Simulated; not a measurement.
Two G0W0 runs on MoSSe/MoSSe (multilayer of trigonal-prismatic sheets).

The cell holds 6 atoms: 2 Mo, 2 S and 2 Se. Its edges and angles: a = 3.214 Å, b = 3.214 Å, c = 42.100 Å, α = 90.0°, β = 90.0°, γ = 120.0°. Regions: layer 1 (MoSSe), 3 atoms (1 Mo, 1 S and 1 Se); layer 2 (MoSSe), 3 atoms (1 Mo, 1 S and 1 Se). Vacuum lies along c.

```xyz
6
Lattice="3.2142 0.0000 0.0000 -1.6071 2.7836 0.0000 0.0000 0.0000 42.1000" Properties=species:S:1:pos:R:3
Mo    0.0000    1.8557   18.0318
S     1.6071    0.9279   19.5650
Se    1.6071    0.9279   16.3226
Mo    1.6071    0.9279   24.2432
S     0.0000    1.8557   25.7774
Se    0.0000    1.8557   22.5346
```

The structure was relaxed with PBE-D3(BJ). The runs that relaxed it are not among those shown.

The first (start PBE, 9×9×1 mesh, 500 empty bands, screening to 70 eV, PAW set soft_1 files; 1 × NVIDIA H100 80GB HBM3 (shared by 6 runs) with 2 threads of AMD EPYC 7R13 (Zen 3), shared host) gave, on its mesh: starting gap 0.88 eV, G0W0 gap 1.44 eV, mean of 1 + 4πα/V (set by the cell height) 4.06, 2.5 min.

The second gave: starting gap 0.88 eV, G0W0 gap 1.40 eV, mean of 1 + 4πα/V (set by the cell height) 4.09, 47 s.

Question: What was changed in the input? Choose among start, files, mesh, bands and cutoff, frequency model or another key.

Changed: empty bands from 500 to 200 and screening cutoff (eV) from 70.0 to 38. The starting gap stayed, which rules out the functional and points to the GW step. Other changes could give like numbers; this is the one that was made.

Limits: not at the basis limit; coarse mesh for a sheet; no spin-orbit coupling.

[Paths, hosts, dates, memory and timing lines, banners, echoed tables and standing remarks are left out of the program output.]

[Logs are printed without paths, hosts, clocks, repeated set-up lines and the standing remarks that a program may print on its own settings, such as how far it seeks lower states.]

[Runs of the session that timed out or met a known fault of the program may be left out.]

[Cells called generated may have been cut or substituted from an entry of the Crystallography Open Database or the Materials Project.]

[Hosts, paths, dates, database ids (printed as entryN), source tags and the programs' standing remarks are cut or masked in the printed files.]
